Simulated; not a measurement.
# Cl on Cu(100): change of the work function

Wanted: Δφ(θ) for Cl/Cu(100), starting from the hollow site.

Main program and level: unnamed code; plane-wave DFT, PBE, built-in PAW (set soft_1); PAW set soft_1.

This is a report of a sequence of runs, with most program output left out.

**1. The starting structure**

The cell holds 4 atoms: 4 Cu. Its edges and angles: a = 2.553 Å, b = 2.553 Å, c = 23.415 Å, α = 90.0°, β = 90.0°, γ = 90.0°. Vacuum lies along c.

**2. The clean slab**

The bare slab comes first, as the zero from which every change is counted. The two lowest layers are held at bulk places and the upper ones relax. The dipole correction removes the false field that a one-sided slab makes across the periodic vacuum, so each face gets a flat vacuum level of its own.

Contents of input.yaml:

```yaml
crystal:
  lattice:
    - [2.5526554801, 0.0, 0.0]
    - [0.0, 2.5526554801, 0.0]
    - [0.0, 0.0, 23.415]
  atoms:
    - { symbol: Cu, position: [0.5, 0.5, 0.3843689942] }
    - { symbol: Cu, position: [0.0, 0.0, 0.4614563314] }
    - { symbol: Cu, position: [0.5, 0.5, 0.5385436686] }
    - { symbol: Cu, position: [0.0, 0.0, 0.6156310058] }
kpoints:
  mp_grid: { grid: [12, 12, 1] }
hamiltonian:
  xc: pbe
  pseudopotentials: { kind: paw, paw: { folder: soft_1 } }
scf:
  occupations: { method: fermi_dirac, width: 0.1 }
  convergence: { dr2_threshold: 1.0e-08 }
efield:
  axis: 3
  dipole_correction: true
  ramp_position: 0.97
  ramp_width: 0.06
relax:
  f_tol: 0.02
  max_steps: 60
  constraints: [{ sites: [0, 1] }]
output:
  write_potential: true
  write_density: true
  volumetric_format: npy
```

Started as:

```console
dft run input.yaml --threads 4 --pin off --max-ram 16384MiB --backend cpu --events-out ev --progress --plain --runs-dir out
```

The job ended after 19 s (4 threads of Arm Neoverse V1, shared host; peak memory 0.5 GiB; 72 s of CPU time).

Relaxation path:

```tsv
step	energy less that of the first step (eV)	largest force component (eV/Å)
1	0.0000	0.2186
2	-0.0019	0.1402
3	-0.0033	0.0023
```

Forces are held to the 8 operations that the run works with; a distortion that breaks them can't arise in this run.

The atoms that moved most (Å):

```tsv
atom	dx	dy	dz	length
Cu3	0.000	0.000	0.030	0.030
```

This step gave:

```
energy at zero smearing   : -26499.5089 eV
work function, upper face : 4.570 eV
dipole along the normal   : 4.27e-4 e·Å
```

Running mean over 1.805 Å of the planar mean; the ramp of the sawtooth is left out. Electron's electrostatic potential energy less the Fermi level against z:

z (Å), electron's electrostatic potential energy less the Fermi level (eV) and a bar from the least value:
```
        3       4.58 ##############################
        4       4.58 ##############################
        5       4.58 ##############################
        6       4.54 ##############################
        7       4.10 #############################
        8      -1.79 #################
        9      -9.23 #
       10      -9.65 
       11      -9.66 
       12      -9.47 #
       13      -9.89 
       14      -9.75 
       15      -6.30 #######
       16       3.07 ###########################
       17       4.46 ##############################
       18       4.56 ##############################
       19       4.57 ##############################
       20       4.57 ##############################
```

The relaxation took 3 steps and lowered the energy by 0.0033 eV; the largest force on the free atoms ends at 0.0023 eV/Å.

The work function of the upper face is 4.57 eV.

**3. Adsorbate added, k-mesh 4×4×1, coverage 0.111 ML**

System of this step: Cl/Cu(100). The cell holds 37 atoms: 36 Cu and 1 Cl. Its edges and angles: a = 7.658 Å, b = 7.658 Å, c = 25.013 Å, α = 90.0°, β = 90.0°, γ = 90.0°. Vacuum lies along c.

The clean slab as it ended is repeated in the plane and the adsorbate is set on one face; the cell's size fixes the coverage, and the k-mesh shrinks with it to keep the sampling density about even. Adsorbate and upper layers relax, since the dipole depends on the height.

Contents of input.yaml:

```yaml
crystal:
  lattice:
    - [7.6579664403, 0.0, 0.0]
    - [0.0, 7.6579664403, 0.0]
    - [0.0, 0.0, 25.0128595427]
  atoms:
    - { symbol: Cu, position: [0.1666666667, 0.1666666667, 0.3598149178] }
    - { symbol: Cu, position: [0.0, 0.0, 0.4319777985] }
    - { symbol: Cu, position: [0.1666666667, 0.1666666667, 0.5053545375] }
    - { symbol: Cu, position: [0.0, 0.0, 0.5763300383] }
    - { symbol: Cu, position: [0.1666666667, 0.5, 0.3598149178] }
    - { symbol: Cu, position: [0.0, 0.3333333333, 0.4319777985] }
    - { symbol: Cu, position: [0.1666666667, 0.5, 0.5053545375] }
    - { symbol: Cu, position: [0.0, 0.3333333333, 0.5763300383] }
[... 25 atom lines left out ...]
    - { symbol: Cu, position: [0.6666666667, 0.6666666667, 0.4319777985] }
    - { symbol: Cu, position: [0.8333333333, 0.8333333333, 0.5053545375] }
    - { symbol: Cu, position: [0.6666666667, 0.6666666667, 0.5763300383] }
    - { symbol: Cl, position: [0.1666666667, 0.1666666667, 0.6401850822] }
kpoints:
  mp_grid: { grid: [4, 4, 1] }
hamiltonian:
  xc: pbe
  pseudopotentials: { kind: paw, paw: { folder: soft_1 } }
scf:
  occupations: { method: fermi_dirac, width: 0.1 }
  convergence: { dr2_threshold: 1.0e-08 }
efield:
  axis: 3
  dipole_correction: true
  ramp_position: 0.97
  ramp_width: 0.06
relax:
  f_tol: 0.02
  max_steps: 60
  constraints:
    - { sites: [0, 1, 4, 5, 8, 9, 12, 13, 16, 17, 20, 21, 24, 25, 28, 29, 32, 33] }
output:
  write_potential: true
  write_density: true
  volumetric_format: npy
```

It took 13 min on 4 threads; peak memory 11 GiB; 53 min of CPU time.

This run has no spin polarisation although its electron count is odd.

Step by step:

```tsv
step	energy less that of the first step (eV)	largest force component (eV/Å)
1	0.0000	0.6445
2	-0.0500	0.4032
3	-0.0882	0.0209
4	-0.0886	0.0060
```

Forces are held to the 8 operations that the run works with; a distortion that breaks them can't arise in this run.

The atoms that moved most (Å):

```tsv
atom	dx	dy	dz	length
Cl37	0.000	0.000	0.120	0.120
Cu4	-0.029	-0.029	0.050	0.064
Cu16	0.029	-0.029	0.050	0.064
Cu8	-0.029	0.029	0.050	0.064
Cu20	0.029	0.029	0.050	0.064
Cu3	0.000	0.000	-0.024	0.024
Cu28	0.000	0.003	-0.019	0.019
Cu12	0.003	0.000	-0.019	0.019
```

Final coordinates:

```xyz
37
Lattice="7.6580 0.0000 0.0000 0.0000 7.6580 0.0000 0.0000 0.0000 25.0129" Properties=species:S:1:pos:R:3
Cu    1.2763    1.2763    9.0000
Cu    0.0000    0.0000   10.8050
Cu    1.2763    1.2763   12.6168
Cu   -0.0285   -0.0285   14.4655
Cu    1.2763    3.8290    9.0000
Cu    0.0000    2.5527   10.8050
Cu    1.2763    3.8140   12.6431
Cu   -0.0285    2.5812   14.4655
Cu    1.2763    6.3816    9.0000
Cu    0.0000    5.1053   10.8050
Cu    1.2763    6.3966   12.6431
Cu    0.0033    5.1053   14.3971
Cu    3.8290    1.2763    9.0000
Cu    2.5527    0.0000   10.8050
Cu    3.8140    1.2763   12.6431
Cu    2.5812   -0.0285   14.4655
Cu    3.8290    3.8290    9.0000
Cu    2.5527    2.5527   10.8050
Cu    3.8186    3.8186   12.6479
Cu    2.5812    2.5812   14.4655
Cu    3.8290    6.3816    9.0000
Cu    2.5527    5.1053   10.8050
Cu    3.8186    6.3921   12.6479
Cu    2.5493    5.1053   14.3971
Cu    6.3816    1.2763    9.0000
Cu    5.1053    0.0000   10.8050
Cu    6.3966    1.2763   12.6431
Cu    5.1053    0.0033   14.3971
Cu    6.3816    3.8290    9.0000
Cu    5.1053    2.5527   10.8050
Cu    6.3921    3.8186   12.6479
Cu    5.1053    2.5493   14.3971
Cu    6.3816    6.3816    9.0000
Cu    5.1053    5.1053   10.8050
Cu    6.3921    6.3921   12.6479
Cu    5.1053    5.1053   14.4129
Cl    1.2763    1.2763   16.1331
```

This step gave:

- energy at zero smearing: -239577.0098 eV
- work function, upper face: 4.716 eV
- work function, lower face: 4.553 eV
- dipole along the normal: -0.05257 e·Å
- step between the vacuum levels: 0.1622 eV

Running mean over 1.805 Å of the planar mean; the ramp of the sawtooth is left out. Table of electron's electrostatic potential energy less the Fermi level by z:

z (Å), electron's electrostatic potential energy less the Fermi level (eV) and a bar from the least value:
```
        4       4.55 ##############################
        5       4.55 ##############################
        6       4.52 ##############################
        7       4.08 #############################
        8      -1.80 #################
        9      -9.23 #
       10      -9.65 
       11      -9.65 
       12      -9.44 #
       13      -9.80 
       14      -9.71 
       15      -6.93 ######
       16       1.81 ########################
       17       3.85 ############################
       18       4.66 ##############################
       19       4.71 ##############################
       20       4.72 ##############################
       21       4.72 ##############################
```

The relaxation took 4 steps and lowered the energy by 0.089 eV; the largest force on the free atoms ends at 0.0060 eV/Å.

The covered face has 4.72 eV, +0.15 eV against the clean one; the bare back face has moved by -0.03 eV, a measure of how thin the slab is.

**4. Adsorbate added, k-mesh 6×6×1, coverage 0.25 ML**

System of this step: Cl/Cu(100). The cell holds 17 atoms: 16 Cu and 1 Cl. Cell: a = 5.105 Å, b = 5.105 Å, c = 25.013 Å, α = 90.0°, β = 90.0°, γ = 90.0°. Vacuum lies along c.

Another coverage, to see how the dipoles act on each other as their distance changes.

Contents of input.yaml:

```yaml
crystal:
  lattice:
    - [5.1053109602, 0.0, 0.0]
    - [0.0, 5.1053109602, 0.0]
    - [0.0, 0.0, 25.0128595427]
  atoms:
    - { symbol: Cu, position: [0.25, 0.25, 0.3598149178] }
    - { symbol: Cu, position: [0.0, 0.0, 0.4319777985] }
    - { symbol: Cu, position: [0.25, 0.25, 0.5053545375] }
    - { symbol: Cu, position: [0.0, 0.0, 0.5763300383] }
    - { symbol: Cu, position: [0.25, 0.75, 0.3598149178] }
    - { symbol: Cu, position: [0.0, 0.5, 0.4319777985] }
    - { symbol: Cu, position: [0.25, 0.75, 0.5053545375] }
    - { symbol: Cu, position: [0.0, 0.5, 0.5763300383] }
    - { symbol: Cu, position: [0.75, 0.25, 0.3598149178] }
    - { symbol: Cu, position: [0.5, 0.0, 0.4319777985] }
    - { symbol: Cu, position: [0.75, 0.25, 0.5053545375] }
    - { symbol: Cu, position: [0.5, 0.0, 0.5763300383] }
    - { symbol: Cu, position: [0.75, 0.75, 0.3598149178] }
    - { symbol: Cu, position: [0.5, 0.5, 0.4319777985] }
    - { symbol: Cu, position: [0.75, 0.75, 0.5053545375] }
    - { symbol: Cu, position: [0.5, 0.5, 0.5763300383] }
    - { symbol: Cl, position: [0.25, 0.25, 0.6401850822] }
kpoints:
  mp_grid: { grid: [6, 6, 1] }
hamiltonian:
  xc: pbe
  pseudopotentials: { kind: paw, paw: { folder: soft_1 } }
scf:
  occupations: { method: fermi_dirac, width: 0.1 }
  convergence: { dr2_threshold: 1.0e-08 }
efield:
  axis: 3
  dipole_correction: true
  ramp_position: 0.97
  ramp_width: 0.06
relax:
  f_tol: 0.02
  max_steps: 60
  constraints: [{ sites: [0, 1, 4, 5, 8, 9, 12, 13] }]
output:
  dos: { projected: true, e_range: [-8, 4] }
  write_potential: true
  write_density: true
  volumetric_format: npy
  elf: true
```

Elapsed: 3.1 min, on 4 threads; peak memory 3.1 GiB; 12 min of CPU time.

Step by step:

```tsv
step	energy less that of the first step (eV)	largest force component (eV/Å)
1	0.0000	0.6564
2	-0.0403	0.4089
3	-0.0673	0.0237
4	-0.0674	0.0058
```

Forces are held to the 8 operations that the run works with; a distortion that breaks them can't arise in this run.

The atoms that moved most (Å):

```tsv
atom	dx	dy	dz	length
Cl17	0.000	0.000	0.124	0.124
Cu15	0.000	0.000	0.058	0.058
Cu3	0.000	0.000	-0.039	0.039
Cu8	-0.010	0.010	0.027	0.031
Cu16	0.010	0.010	0.027	0.031
Cu4	-0.010	-0.010	0.027	0.031
Cu12	0.010	-0.010	0.027	0.031
```

The relaxed structure:

```xyz
17
Lattice="5.1053 0.0000 0.0000 0.0000 5.1053 0.0000 0.0000 0.0000 25.0129" Properties=species:S:1:pos:R:3
Cu    1.2763    1.2763    9.0000
Cu    0.0000    0.0000   10.8050
Cu    1.2763    1.2763   12.6016
Cu   -0.0105   -0.0105   14.4428
Cu    1.2763    3.8290    9.0000
Cu    0.0000    2.5527   10.8050
Cu    1.2763    3.8290   12.6397
Cu   -0.0105    2.5631   14.4428
Cu    3.8290    1.2763    9.0000
Cu    2.5527    0.0000   10.8050
Cu    3.8290    1.2763   12.6397
Cu    2.5631   -0.0105   14.4428
Cu    3.8290    3.8290    9.0000
Cu    2.5527    2.5527   10.8050
Cu    3.8290    3.8290   12.6987
Cu    2.5631    2.5631   14.4428
Cl    1.2763    1.2763   16.1370
```

Numbers from this step:

| Quantity | Value |
| --- | --- |
| energy at zero smearing | -107079.4268 eV |
| work function, upper face | 4.933 eV |
| work function, lower face | 4.547 eV |
| dipole along the normal | -0.05556 e·Å |
| step between the vacuum levels | 0.3857 eV |

The density of states has structure finer than the step of the table below, so its rows give means over 0.25 eV, whole bins alone (the curve runs from -8 to 1.98 eV). Peaks (eV: height): -2.800: 84.0, -2.740: 117, -2.380: 88.2, -2.320: 112, -1.680: 93.3, -1.620: 90.4, -1.500: 110.

Density of states against energy, zero at the Fermi level; means over each step:

```tsv
energy (eV)	density of states (states/eV a cell)
-7.75	1.14
-7.50	1.23
-7.25	1.55
-7.00	2.86
-6.75	3.21
-6.50	1.87
-6.25	3.28
-6.00	4.40
-5.75	4.26
-5.50	5.73
-5.25	11.3
-5.00	11.5
-4.75	13.0
-4.50	15.9
-4.25	19.3
-4.00	39.0
-3.75	34.7
-3.50	32.3
-3.25	40.6
-3.00	46.4
-2.75	61.3
-2.50	47.8
-2.25	68.1
-2.00	64.5
-1.75	78.8
-1.50	69.1
-1.25	14.4
-1.00	7.46
-0.75	5.63
-0.50	4.63
-0.25	6.55
0.00	5.42
0.25	6.19
0.50	5.45
0.75	4.22
1.00	4.35
1.25	3.23
1.50	5.55
1.75	5.82
```

Projected DOS per atom over height of the atomic layer and energy from the Fermi level. Layers: Cu4 Cu4 Cu4 Cu4 Cl from below.

Ten even steps from '_' (0.02 states/eV) to '@' (5.69 states/eV), each cell a mean:
```
__________
__________
__________
__________
__________
__________
__________
**====++..
@@**++@@__
%%++++##__
++****++__
--++==--__
::--==::..
..====....
__::..__..
________**
________::
________..
__________
__________
__________
__________
```
Columns: height of the atomic layer (Å) from 9 to 16.1; rows upwards: energy from the Fermi level (eV) from -7.96 to 1.95.

Electrostatic potential energy in the ca plane at fractional y = 0.250, with atoms of Cu and Cl within 0.2 Å of it. With pseudopotentials it is smooth inside the atoms' cores, unlike the true potential.

Ten even steps from '0' (-56 eV) to '9' (7 eV), each cell a mean:
```
99998889999999888999999999999999999999999999
99974358999997435899999999999999999999999999
99840016999984001699999999999999999999999999
99840006999983000699999999999999999999999999
99862137999985213799999999999999999999999999
99987679999998667999999999999999999999999999
99999999999999999999999999999999999999999999
99998889999999888999999988999999999999999999
99974358999997335899998644799999999999999999
99840016999983002799997322489999999999999999
99840006999983001699997322489999999999999999
99862137999985113799998433589999999999999999
99987679999998667999999867899999999999999999
99999999999999999999999999999999999999999999
```
Columns run along c (16.0 Å, from fractional 0.29 to 0.93 of the cell; values clipped at the 3rd and 97th percentile), rows up along a (5.1 Å). Atoms in or near the plane, at fractional coordinates: Cu at (0.36, 0.25), Cu at (0.50, 0.25), Cu at (0.36, 0.75), Cu at (0.51, 0.75), Cl at (0.65, 0.25).

Valence density in the ca plane at fractional y = 0.250, with atoms of Cu and Cl within 0.2 Å of it. It is the smooth field of the valence electrons, not physical close to the nuclei.

Ten steps, logarithmic in the rise over the least value, from '0' (0 e/Å³) to '9' (49 e/Å³), each cell a mean:
```
00001110000000111000000000000000000000000000
00013431000001343100000000000000000000000000
00037962000013786200000000000000000000000000
00048972000014897200000000000000000000000000
00025641000002564100000000000000000000000000
00001211000001221100000000000000000000000000
00000000000000000000000000000000000000000000
00001110000000111000000111000000000000000000
00013431000002442100001222210000000000000000
00037962000014885200002322210000000000000000
00048972000014896200012322310000000000000000
00025641000012664100001233210000000000000000
00001211000001221000001122100000000000000000
00000000000000000000000000000000000000000000
```
Columns run along c (16.0 Å, from fractional 0.29 to 0.93 of the cell), rows up along a (5.1 Å). Atoms in or near the plane, at fractional coordinates: Cu at (0.36, 0.25), Cu at (0.50, 0.25), Cu at (0.36, 0.75), Cu at (0.51, 0.75), Cl at (0.65, 0.25).

ELF in the ca plane at fractional y = 0.250, with atoms of Cu and Cl within 0.2 Å of it. It is the smooth field of the valence electrons, not physical close to the nuclei.

Ten even steps from '0' (0.00) to '9' (0.88), each cell a mean:
```
11222222222232222232221123321000000000000000
11111112222221111222221100000000000000000000
11113521222211352123221000000000000000000000
11114721222211472123221000000000000000000000
11112211222221221123221000000000000000000000
11111112222222111232221111110000000000000000
11222223322233222332211355542100000000000000
11222222222232222222124799874200000000000000
11111112222221111222126999996310000000000000
11113521222211342121148857997410000000000000
11114721222211562121148846998420000000000000
11112211222221221122137988997410000000000000
11111112222222111222125899985310000000000000
11222223322233222332212577753100000000000000
```
Columns run along c (16.0 Å, from fractional 0.29 to 0.93 of the cell), rows up along a (5.1 Å). Atoms in or near the plane, at fractional coordinates: Cu at (0.36, 0.25), Cu at (0.50, 0.25), Cu at (0.36, 0.75), Cu at (0.51, 0.75), Cl at (0.65, 0.25).

The relaxation took 4 steps and lowered the energy by 0.067 eV; the largest force on the free atoms ends at 0.0058 eV/Å.

By hand: a sheet of dipoles makes a step −p/(ε₀A) in the electron's potential. With e/ε₀ = 180.95 V·Å, p = -0.05556 e·Å and A = 26.06 Å², that is −180.95 × (-0.05556) / 26.06 = +0.386 eV, and the two vacuum levels of the run differ by +0.386 eV.

The covered face has 4.93 eV, +0.36 eV against the clean one; the bare back face has moved by -0.03 eV, a measure of how thin the slab is.

(Part 1 of 2 ends here.)

[Logs are printed without paths, hosts, clocks, repeated set-up lines and the standing remarks that a program may print on its own settings, such as how far it seeks lower states.]

[Hosts, paths, dates, database ids (printed as entryN), source tags and the programs' standing remarks are cut or masked in the printed files.]

[Maps of the electrostatic potential energy from the program leave out the sawtooth potential of an applied field or a dipole correction, so their vacuum need not be flat; planar profiles and work functions include it.]

[The density of states shown here was stored with 400 of the rows of the run's finer table, so its peaks can read low, often by over a quarter, or be missed, and its means over a window can be off by a tenth or more.]
